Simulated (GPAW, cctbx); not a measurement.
# By hand: from a DFT structure factor to an extinction distance in TaO2

TaO2, P4_2/mnm (no. 136), a = 4.9562 Å, b = 4.9562 Å, c = 2.9418 Å, α = 90.00°, β = 90.00°, γ = 90.00°.

| atom | mult. | x | y | z |
| --- | --- | --- | --- | --- |
| Ta1 | 2 | 0 | 0 | 0 |
| O1 | 4 | 0.2915 | 0.2915 | 0 |

The structure was built from the rutile structure type, with a starting volume within about 10 % of a database entry's, and then relaxed; it need not be the stable form.

A DFT run (GPAW, PBE, 550 eV, 6×4×4 k-points (along the axes of the calculation cell), Fermi–Dirac width 0.05 eV) gives the static X-ray structure factor of 210 as 10.562 e for the conventional cell; superposed free atoms give 9.950 e. **Problem.** Find the Fourier component V of the crystal potential and the two-beam extinction distance at 200 kV in both cases.

### 1. Geometry

The cell volume is Ω = 72.26 Å³ and d(210) = 2.2165 Å, so g = 1/d = 0.4512 Å⁻¹.

### 2. The nuclei

Electrons feel nuclei as well as electrons, so the nuclear charges are summed with the same phases.

Phase sums Σ exp(2πi h·x), turned so that the total is real and positive: Ta 0.000, O +1.927. Then F_Z = 73 × (0.000) + 8 × (+1.927) = 15.41 e. The electron term has the same sign for this reflection.

### 3. Mott–Bethe

Poisson's equation, term by term, gives V = (e/4πε₀)(F_Z − F)/(πΩg²), with e/4πε₀ = 14.3996 V Å.

The prefactor is 14.3996 × 2.2165²/(π × 72.26) = 0.31162 V per electron. Free atoms: (15.41 − 9.950) × 0.31162 = 1.702 V. Crystal: (15.41 − 10.562) × 0.31162 = 1.512 V. F changes by +6.15 % and V by -11.2 %: the same 0.61 e is measured against F_Z − F = 5.5 e in place of F = 9.9 e.

### 4. Extinction distance

In the two-beam case ξ = 1/(λU) with U = 2γm₀eV/h², that is ξ = 150.41 V Å²/(γλV).

At 200 kV, λ = 0.02508 Å and γ = 1.3914. Free atoms: ξ = 2532 Å. Crystal: ξ = 2851 Å. The thickness fringes go as sin²(πt/ξ), so the two patterns slip by a quarter of a period when t|1/ξ₁ − 1/ξ₀| = 1/4, at t ≈ 565 nm. Thermal motion, absorption and many-beam coupling, left out here, change a real pattern.

### 5. Answer

V(210) is 1.51 V against 1.70 V, and ξ is 2851 against 2532 Å. Limits: static atoms, two beams.

Wall times of the underlying runs (TaO2), on shared hosts:

| program | run | level | atoms | k-mesh | cutoff | hardware | wall time |
| --- | --- | --- | --- | --- | --- | --- | --- |
| GPAW | relaxation | PBE | 6 | 5×3×3 | 900 eV | 4 MPI ranks of Arm Neoverse V2 | 97 s |
| GPAW | SCF and density | PBE | 6 | 6×4×4 | 550 eV | 4 MPI ranks of Arm Neoverse V2 | 13 s |
| cctbx | structure factors | – | – | – | – | 1 thread of Arm Neoverse V2 | 0.22 s |

Each time is that of one step. Some steps read the files of earlier runs, which need not all be listed here.
